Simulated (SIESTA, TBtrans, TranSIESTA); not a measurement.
# Green-function transport: Zr chain with one C atom in line (relaxed at zero bias, lead layers held), part 3 of 5

Wanted: T(E) and the current-voltage curve of Zr chain with one C atom in line (relaxed at zero bias, lead layers held). The current runs along the third cell vector; the first and last atoms are layers of the leads.

SIESTA 5.4.2, TranSIESTA 5.4.2 and TBtrans 5.4.2; LDA, numerical atomic orbitals (DZP), PseudoDojo norm-conserving files converted to PSML; Green functions with half-infinite leads (the session's first sound run).

So far, transmission at the Fermi level: step 5 (T(E) at 0 V) 2.44. Also open channels of the lead: step 5 5.99.

## Step 6: Self-consistent junction under bias, case first run, bias 0.1 V

This step: LDA, numerical atomic orbitals (DZP), PseudoDojo norm-conserving files converted to PSML; open system by non-equilibrium Green functions (TranSIESTA 5.4.2).

The lower lead's level is set to +0.05 eV and the upper one's to -0.05 eV. The run starts from the density of the voltage before, since a large jump in bias often fails to converge.

File DEV.fdf:

```
SystemLabel DEV
NumberOfAtoms 11
NumberOfSpecies 2
%block ChemicalSpeciesLabel
  1 40 Zr
  2 6 C
%endblock ChemicalSpeciesLabel
LatticeConstant 1.0 Ang
%block LatticeVectors
  9.000000 0.000000 0.000000
  0.000000 9.000000 0.000000
  0.000000 0.000000 27.060400
%endblock LatticeVectors
AtomicCoordinatesFormat Ang
%block AtomicCoordinatesAndAtomicSpecies
  4.500000 4.500000 1.300000 1
  4.500000 4.500000 3.900000 1
  4.500000 4.500000 6.500000 1
  4.500000 4.500000 9.063041 1
  4.500000 4.500000 11.571555 1
  4.500000 4.500000 13.530178 2
  4.500000 4.500000 15.488789 1
  4.500000 4.500000 17.997366 1
  4.500000 4.500000 20.560400 1
  4.500000 4.500000 23.160400 1
  4.500000 4.500000 25.760400 1
%endblock AtomicCoordinatesAndAtomicSpecies
XC.Functional LDA
XC.Authors PW92
PAO.BasisSize DZP
PAO.EnergyShift 0.01 Ry
PAO.SplitNorm 0.15
Mesh.Cutoff 300 Ry
ElectronicTemperature 300 K
Spin non-polarized
MaxSCFIterations 120
SCF.MustConverge true
SCF.DM.Tolerance 0.002
SCF.H.Tolerance 0.03 eV
TS.SCF.DM.Tolerance 0.0001
TS.SCF.H.Tolerance 3.675e-04 Ry
SCF.Mixer.Method Pulay
SCF.Mixer.Weight 0.1
SCF.Mixer.History 4
WriteMullikenPop 1
%block kgrid.MonkhorstPack
  1 0 0 0.0
  0 1 0 0.0
  0 0 6 0.0
%endblock kgrid.MonkhorstPack
%block TS.Elecs
  Left
  Right
%endblock TS.Elecs
%block TS.Elec.Left
  HS ELEC.TSHS
  DM-init bulk
  chemical-potential Left
  semi-inf-direction -A3
  electrode-position 1
  bulk true
  Eta 0.0001 eV
  Out-of-core true
  tbt.Out-of-core false
%endblock TS.Elec.Left
%block TS.Elec.Right
  HS ELEC.TSHS
  DM-init bulk
  chemical-potential Right
  semi-inf-direction +A3
  electrode-position end -1
  bulk true
  Eta 0.0001 eV
  Out-of-core true
  tbt.Out-of-core false
%endblock TS.Elec.Right
%block TS.ChemPots
  Left
  Right
%endblock TS.ChemPots
%block TS.ChemPot.Left
  mu V/2
  contour.eq
    begin
      C-Left
      T-Left
    end
%endblock TS.ChemPot.Left
%block TS.Contour.C-Left
  part circle
  from -70.0 eV + V/2 to -10 kT + V/2
  points 40
  method g-legendre
%endblock TS.Contour.C-Left
%block TS.Contour.T-Left
  part tail
  from prev to inf
  points 10
  method g-fermi
%endblock TS.Contour.T-Left
%block TS.ChemPot.Right
  mu -V/2
  contour.eq
    begin
      C-Right
      T-Right
    end
%endblock TS.ChemPot.Right
%block TS.Contour.C-Right
  part circle
  from -70.0 eV - V/2 to -10 kT - V/2
  points 40
  method g-legendre
%endblock TS.Contour.C-Right
%block TS.Contour.T-Right
  part tail
  from prev to inf
  points 10
  method g-fermi
%endblock TS.Contour.T-Right
TS.Elecs.Neglect.Principal true
TS.Contours.Eq.Pole 2.5 eV
%block TS.Contours.nEq
  neq
%endblock TS.Contours.nEq
%block TS.Contour.nEq.neq
  part line
  from -|V|/2 - 5 kT to |V|/2 + 5 kT
  delta 0.02 eV
  method mid-rule
%endblock TS.Contour.nEq.neq
SaveElectrostaticPotential true
DM.UseSaveDM true
SolutionMethod transiesta
TS.Voltage 0.1 eV
TS.SCF.dQ.Converge false
TS.Contours.nEq.Eta 0.005 eV
```

On the command line:

```bash
OMP_NUM_THREADS=1 mpirun -n 4 siesta DEV.fdf > main.scf0.1.out
```

Output:

```text
[set-up: chosen lines alone; mixer, timer, moment and ruler lines and repeats of a warning are left out throughout]
                           *  WELCOME TO SIESTA  *
reinit: Reading from file DEV.fdf
reinit: System Label: DEV
Semicore shell(s) with  8 electrons included in the valence for Zr
# WARNING: This information might be incomplete!
siesta: System type = chain
initatomlists: Number of atoms, orbitals, and projectors:     11   203   188
redata: Spin configuration                          = none
redata: Mesh Cutoff                                 =   300.0000 Ry
redata: Max. number of SCF Iter                     =      120
Total number of electrons:   124.000000
siesta: k-grid: Number of k-points = 4
ts: Voltage                                         =    0.1000 Volts
ts: Electronic temperature                          =  300.000000 K
ts: Solution method                                 =    BTD
ts:           >> Electrodes <<
ts: >> Left
ts:   Semi-infinite direction for electrode         = negative wrt. E3
ts:   Chemical shift                                =    0.050000 eV
ts:   Electronic temperature                        =  300.000000 K
ts:   Bulk H, S in electrode region                 =    T
ts: >> Right
ts:   Semi-infinite direction for electrode         = positive wrt. E3
ts:   Chemical shift                                =   -0.050000 eV
ts:   Electronic temperature                        =  300.000000 K
ts:   Bulk H, S in electrode region                 =    T
ts:            >> Residual contour <<
ts:    Number of poles                              =   16
ts:    Number of poles                              =   16
ts:          >> Equilibrium contour <<
ts:         >> non-Equilibrium contour <<
 Left principal cell is perfect!
 Right principal cell is perfect!
Attempting to read DM, EDM from TSDE file... Succeeded...
                     *  WELCOME TO TRANSIESTA  *
InitMesh: MESH = 96 x 96 x 288 = 2654208
InitMesh: Mesh cutoff (required, used) =   300.000   313.053 Ry
[...]
transiesta: Charge distribution, target =    124.00000
Total charge                  [Q]  :    124.00809
Device                        [D]  :     51.16694
Left                          [E1] :    35.00227
Left                 / device [C1] :     0.91944
Right                         [E2] :    35.00227
Right                / device [C2] :     0.91944
Other                         [O]  :      0.99773
Excess charge                [dQ]  :  8.08850E-03
ts-q:         D        E1        C1        E2        C2         dQ
ts-q:    51.200    35.002     0.948    35.002     0.888  0.372E-01
[...]
iscf     Eharris(eV)        E_KS(eV)     FreeEng(eV)     dDmax    Ef(eV) dHmax(eV)
ts-scf:    1   -17121.864551   -17122.291635   -17122.291635  0.063169 -3.218384  1.852851
ts-q:    51.335    35.002     0.777    35.002     1.027  0.141E+00
ts-scf:    2   -17109.507232   -17118.617703   -17118.617703  0.249618 -3.218384  8.140834
ts-q:    50.813    35.002     0.897    35.002     0.895 -0.392E+00
ts-scf:    3   -17118.086244   -17120.439323   -17120.439323  0.252899 -3.218384  2.424647
ts-q:    51.046    35.002     0.918    35.002     0.912 -0.122E+00
ts-scf:    4   -17123.712857   -17122.074116   -17122.074116  0.030677 -3.218384  0.801224
ts-q:    51.136    35.002     0.921    35.002     0.917 -0.239E-01
ts-scf:    5   -17122.825737   -17122.448093   -17122.448093  0.013047 -3.218384  0.196335
ts-q:    51.164    35.002     0.920    35.002     0.919  0.503E-02
ts-scf:    6   -17122.572258   -17122.509027   -17122.509027  0.004613 -3.218384  0.040056
ts-q:    51.164    35.002     0.920    35.002     0.918  0.470E-02
ts-scf:    7   -17122.464282   -17122.486679   -17122.486679  0.000277 -3.218384  0.032566
ts-q:    51.167    35.002     0.920    35.002     0.919  0.741E-02
ts-scf:    8   -17122.496051   -17122.491218   -17122.491218  0.000938 -3.218384  0.011841
ts-q:    51.166    35.002     0.919    35.002     0.919  0.695E-02
ts-scf:    9   -17122.487596   -17122.489426   -17122.489426  0.000779 -3.218384  0.012543
ts-q:    51.166    35.002     0.919    35.002     0.919  0.660E-02
ts-scf:   10   -17122.483412   -17122.486456   -17122.486456  0.000314 -3.218384  0.009476
ts-q:    51.167    35.002     0.919    35.002     0.919  0.729E-02
ts-scf:   11   -17122.497489   -17122.491929   -17122.491929  0.000669 -3.218384  0.003433
ts-q:    51.167    35.002     0.919    35.002     0.919  0.741E-02
ts-scf:   12   -17122.497039   -17122.494480   -17122.494480  0.000100 -3.218384  0.001867
SCF Convergence by DM+H criterion
max |DM_out - DM_in|         :     0.0000995710
max |H_out - H_in|      (eV) :     0.0018665156
     Q(TS) - Q(dev)          :     0.0074079478
SCF cycle converged after 12 iterations
[...]
siesta: E_KS(eV) =           -13902.1984
[...]
Max    1.990150    constrained
[...]
Max    1.990150    constrained
[...]
transiesta: Charge distribution, target =    124.00000
Total charge                  [Q]  :    124.00741
Device                        [D]  :     51.16684
Left                          [E1] :    35.00227
Left                 / device [C1] :     0.91940
Right                         [E2] :    35.00227
Right                / device [C2] :     0.91890
Other                         [O]  :      0.99773
Excess charge                [dQ]  :  7.40795E-03
[...]
siesta: Final energy (eV):
siesta:  Band Struct. =   -3085.291307
siesta:       Kinetic =    4083.013541
siesta:       Hartree =    9293.163681
siesta:         Edftu =       0.000000
siesta:       Eso     =       0.000000
siesta:    Ext. field =       0.000000
siesta:         Exch. =   -2476.272123
siesta:         Corr. =    -274.805199
siesta:     Bulk bias =       0.000000
siesta:   Exch.-corr. =   -2751.077322
siesta:  Ion-electron =  -23461.388642
siesta:       Ion-ion =   -1065.909661
siesta:       Ekinion =       0.000000
siesta: D3 dispersion =       0.000000
siesta:         Total =  -13902.198404
ts:         E-dN  =      -0.035173
ts:     Band Stru =   -1271.122533
ts:       Kinetic =    1704.217912
ts:      Ion-elec =  -24302.889090
ts:         Total =  -17122.494480
siesta:         Fermi =      -3.218384
siesta: Atomic forces (eV/Ang):
siesta:      1    0.000000    0.000000   -0.040515
siesta:      2    0.000000   -0.000000    0.462436
siesta:      3   -0.000000   -0.000000    0.886984
siesta:      4   -0.000000    0.000000   -1.990150
siesta:      5    0.000000   -0.000000   -0.057186
siesta:      6   -0.000000   -0.000000    0.115099
siesta:      7   -0.000000   -0.000000   -0.124781
siesta:      8    0.000000    0.000000    1.878450
siesta:      9    0.000000   -0.000000   -0.674323
siesta:     10    0.000000   -0.000000   -0.443354
siesta:     11   -0.000000   -0.000000   -0.050896
siesta: ----------------------------------------
siesta:    Tot    0.000000   -0.000000   -0.038236
[...]
WARNING: BASIS_ENTHALPY and BASIS_HARRIS_ENTHALPY files are deprecated. They will be removed in future releases.
[...]
Mulliken Atomic Populations:
Atom #   charge [q] valence [e]  Species
     1     0.000000   12.000000  Zr
     2    -0.004744   12.004744  Zr
     3     0.043911   11.956089  Zr
     4    -0.072315   12.072315  Zr
     5     0.169604   11.830396  Zr
     6    -0.290196    4.290196  C
     7     0.179829   11.820171  Zr
     8    -0.072911   12.072911  Zr
     9     0.043641   11.956359  Zr
    10    -0.004227   12.004227  Zr
    11     0.000000   12.000000  Zr
--------------------
 Total    -0.007408
[...]
dhscf: Vacuum level (max, mean) =    0.059488   -0.209790 eV
[...]
Job completed
Job completed
```

It took 9.2 s on 4 MPI ranks of Arm Neoverse V1, shared host; peak memory 1.1 GiB.

Numbers from this step:

```
excess charge of the open region : 0.00741 e
```

The potential energy less that at 0 V, bias 0.1 V oscillates, so the rows of the table below give means over windows of 1 Å about each position, cut where the curve ends. Its maxima inside the range that stand out by 2 % of the span (Å: eV): 6.4: 0.0513, 9.0: 0.0572, 11.6: 0.0529, 16.8: -0.0238, 19.1: -0.0304. Its minima: 8.0: 0.0284, 10.2: 0.0231, 15.5: -0.0560, 18.0: -0.0600, 20.7: -0.0526.

Electrostatic, mean over the points within 1.5 Å of the atoms' projections. The potential energy less that at 0 V, bias 0.1 V by z; means over each step:

```csv
z (Å),"potential energy less that at 0 V, bias 0.1 V (eV)"
0,0.0498
1,0.0493
2,0.0486
3,0.0482
4,0.0481
5,0.0491
6,0.0509
7,0.0456
8,0.0314
9,0.0498
10,0.0275
11,0.0385
12,0.0331
13,0.00164
14,-0.00313
15,-0.0332
16,-0.0424
17,-0.0277
18,-0.0523
19,-0.0337
20,-0.0461
21,-0.0519
22,-0.0498
23,-0.0487
24,-0.0486
25,-0.0490
26,-0.0496
```

The open region is not held to a fixed charge; it ends 0.0074 electron over neutrality, which is small.

## Step 7: Transmission and current under bias, case first run, bias 0.1 V

This step: LDA, numerical atomic orbitals (DZP), PseudoDojo norm-conserving files converted to PSML; open system by non-equilibrium Green functions (TBtrans 5.4.2).

The transmission is formed anew from the Hamiltonian under bias, and the current is its integral weighted by the difference of the leads' Fermi functions.

File TBT.fdf:

```
TS.Voltage 0.1 eV
%block TBT.k
  1 0 0 0.0
  0 1 0 0.0
  0 0 1 0.0
%endblock TBT.k
%block TBT.Contour.line
  from -2.0125 eV to 2.0125 eV
  delta 0.025 eV
  method mid-rule
%endblock TBT.Contour.line
TBT.T.Bulk true
TBT.DOS.Gf true
TBT.T.Eig 3
TBT.Elecs.Eta 0.0001 eV
TBT.DOS.A true
TBT.Current.Orb true
%include DEV.fdf
```

On the command line:

```bash
OMP_NUM_THREADS=1 mpirun -n 4 tbtrans TBT.fdf > main.tbt0.1.out
```

Output:

```text
[set-up: chosen lines alone; mixer, timer, moment and ruler lines and repeats of a warning are left out throughout]
                           *  WELCOME TO TBtrans  *
reinit: Reading from file TBT.fdf
reinit: System Label: DEV
tbt: Number of transport k-points = 1
tbt: Electronic temperature (reference)             =  300.0000 K
tbt: Voltage                                        =    0.1000 Volts
tbt:           >> Electrodes <<
tbt: >> Left
tbt:   Chemical shift                               =    0.050000 eV
tbt:   Electronic temperature                       =  300.000000 K
tbt:   Electrode self-energy imaginary Eta          =  0.1000E-03 eV
tbt: >> Right
tbt:   Chemical shift                               =   -0.050000 eV
tbt:   Electronic temperature                       =  300.000000 K
tbt:   Electrode self-energy imaginary Eta          =  0.1000E-03 eV
ts:              >> TBtrans contour <<
 Left principal cell is perfect!
 Right principal cell is perfect!
Region (5): [A]-device
  [ 4 -- 8 ]
  [ 1 -- 3 ]
  [ 4 -- 5 ]
  [ 9 -- 11 ]
  [ 7 -- 8 ]
Region (2): [TRI] device region
tbt: [memory] sum of electrode and sparse: 899.863 kB
tbt: Estimated file size of DEV.TBT.nc: 4.322 MB
[...]
Currents (ensure entire Fermi function window):
Left -> Right, V [V] / I [A]: 0.100000     V / 0.918026E-05 A
Left -> Right, V [V] / P [W]: 0.100000     V / -.454845E-06 W
```

It took 1.6 s on 4 MPI ranks; peak memory 0.21 GiB.

Numbers from this step:

| Item | Value |
| --- | --- |
| transmission at the Fermi level | 2.345 |
| current | 1.84e-5 A, both spins |

One spin; bias 0.1 V. Table of transmission by energy, zero at the mean Fermi level:

energy (eV), transmission and a bar from the least value:
```
   -2.000       0.40 
   -1.900       0.42 
   -1.800       0.43 
   -1.700       0.42 
   -1.600       0.40 
   -1.500       0.56 ##
   -1.400       1.82 #####################
   -1.300       1.86 #####################
   -1.200       1.83 #####################
   -1.100       1.85 #####################
   -1.000       2.23 ###########################
   -0.900       2.31 ############################
   -0.800       2.35 #############################
   -0.700       2.38 #############################
   -0.600       2.39 #############################
   -0.500       2.40 #############################
   -0.400       2.39 #############################
   -0.300       2.39 #############################
   -0.200       2.38 #############################
   -0.100       2.36 #############################
    0.000       2.35 #############################
    0.050       2.44 ##############################
    0.100       2.42 ##############################
    0.200       2.36 #############################
    0.300       2.32 ############################
    0.400       2.28 ############################
    0.500       2.23 ###########################
    0.600       2.17 ##########################
    0.700       2.10 #########################
    0.800       2.02 ########################
    0.900       1.94 #######################
    1.000       1.86 #####################
    1.100       1.78 ####################
    1.200       1.73 ####################
    1.300       0.91 ########
    1.400       0.91 ########
    1.500       0.91 ########
    1.600       0.92 ########
    1.700       0.87 #######
    1.800       0.87 #######
    1.900       0.86 #######
    2.000       0.83 ######
```

The current is 18.4 μA for both spins, so I/V is 2.37 G0. TBtrans prints one spin, half of that. By hand: Landauer's sum over the window from -0.05 to 0.05 eV: T at five even points is 2.36, 2.35, 2.35, 2.34, 2.44, Simpson's rule gives a mean of 2.35, and I ≈ 77.48 µS × 2.35 × 0.1 V = 18.2 μA, with sharp Fermi edges.

## Step 8: Self-consistent junction under bias, case first run, bias 0.2 V

This step: LDA, numerical atomic orbitals (DZP), PseudoDojo norm-conserving files converted to PSML; open system by non-equilibrium Green functions (TranSIESTA 5.4.2).

The bias moves on to 0.2 V from the last converged density.

DEV.fdf: that of step 6 with these lines changed.

```diff
@@ -134,3 +134,3 @@
 SolutionMethod transiesta
-TS.Voltage 0.1 eV
+TS.Voltage 0.2 eV
 TS.SCF.dQ.Converge false
```

On the command line:

```bash
OMP_NUM_THREADS=1 mpirun -n 4 siesta DEV.fdf > main.scf0.2.out
```

Output:

```text
[...]
initatomlists: Number of atoms, orbitals, and projectors:     11   203   188
siesta: k-grid: Number of k-points = 4
ts: Voltage                                         =    0.2000 Volts
Attempting to read DM, EDM from TSDE file... Succeeded...
InitMesh: MESH = 96 x 96 x 288 = 2654208
[...]
iscf     Eharris(eV)        E_KS(eV)     FreeEng(eV)     dDmax    Ef(eV) dHmax(eV)
[...]
ts-scf:   14   -17122.480190   -17122.480256   -17122.480256  0.000101 -3.218384  0.004642
ts-q:    51.168    35.002     0.919    35.002     0.918  0.790E-02
[...]
ts-q:    51.168    35.002     0.919    35.002     0.918  0.771E-02
ts-scf:   17   -17122.479174   -17122.481027   -17122.481027  0.000094 -3.218384  0.001934
[...]
SCF Convergence by DM+H criterion
max |DM_out - DM_in|         :     0.0000936085
max |H_out - H_in|      (eV) :     0.0019341470
     Q(TS) - Q(dev)          :     0.0077078153
SCF cycle converged after 17 iterations
Total charge                  [Q]  :    124.00771
Excess charge                [dQ]  :  7.70782E-03
siesta:         Total =  -13902.184952
siesta:         Fermi =      -3.218384
dhscf: Vacuum level (max, mean) =    0.060712   -0.208970 eV
Job completed
```

It took 12 s on 4 MPI ranks; peak memory 1.1 GiB.

The potential energy less that at 0 V, bias 0.2 V oscillates, so the rows of the table below give means over windows of 1 Å about each position, cut where the curve ends. Its maxima inside the range that stand out by 2 % of the span (Å: eV): 6.4: 0.105, 9.0: 0.119, 11.6: 0.109, 16.8: -0.0493, 19.1: -0.0617. Its minima: 8.0: 0.0575, 10.2: 0.0476, 15.5: -0.110, 18.0: -0.120, 20.7: -0.107.

Electrostatic, mean over the points within 1.5 Å of the atoms' projections. Potential energy less that at 0 V, bias 0.2 V against z; means over each step:

```
z (Å)  potential energy less that at 0 V, bias 0.2 V (eV)
    0                                              0.0997
    1                                              0.0988
    2                                              0.0978
    3                                              0.0972
    4                                              0.0975
    5                                              0.0998
    6                                               0.104
    7                                              0.0927
    8                                              0.0638
    9                                               0.104
   10                                              0.0571
   11                                              0.0794
   12                                              0.0686
   13                                             0.00393
   14                                            -0.00573
   15                                             -0.0652
   16                                             -0.0845
   17                                             -0.0570
   18                                              -0.105
   19                                             -0.0682
   20                                             -0.0932
   21                                              -0.106
   22                                              -0.101
   23                                             -0.0983
   24                                             -0.0979
   25                                             -0.0984
   26                                             -0.0995
```

The open region is not held to a fixed charge; it ends 0.0077 electron over neutrality, which is small.

(Continued in part 4 of 5.)

[Logs are printed without paths, hosts, clocks, repeated set-up lines and the standing remarks that a program may print on its own settings, such as how far it seeks lower states.]

[Hosts, paths, dates, database ids (printed as entryN), source tags and the programs' standing remarks are cut or masked in the printed files.]

[The hand estimate by Mott's formula is printed only where it lies within 25 % of the full integral.]
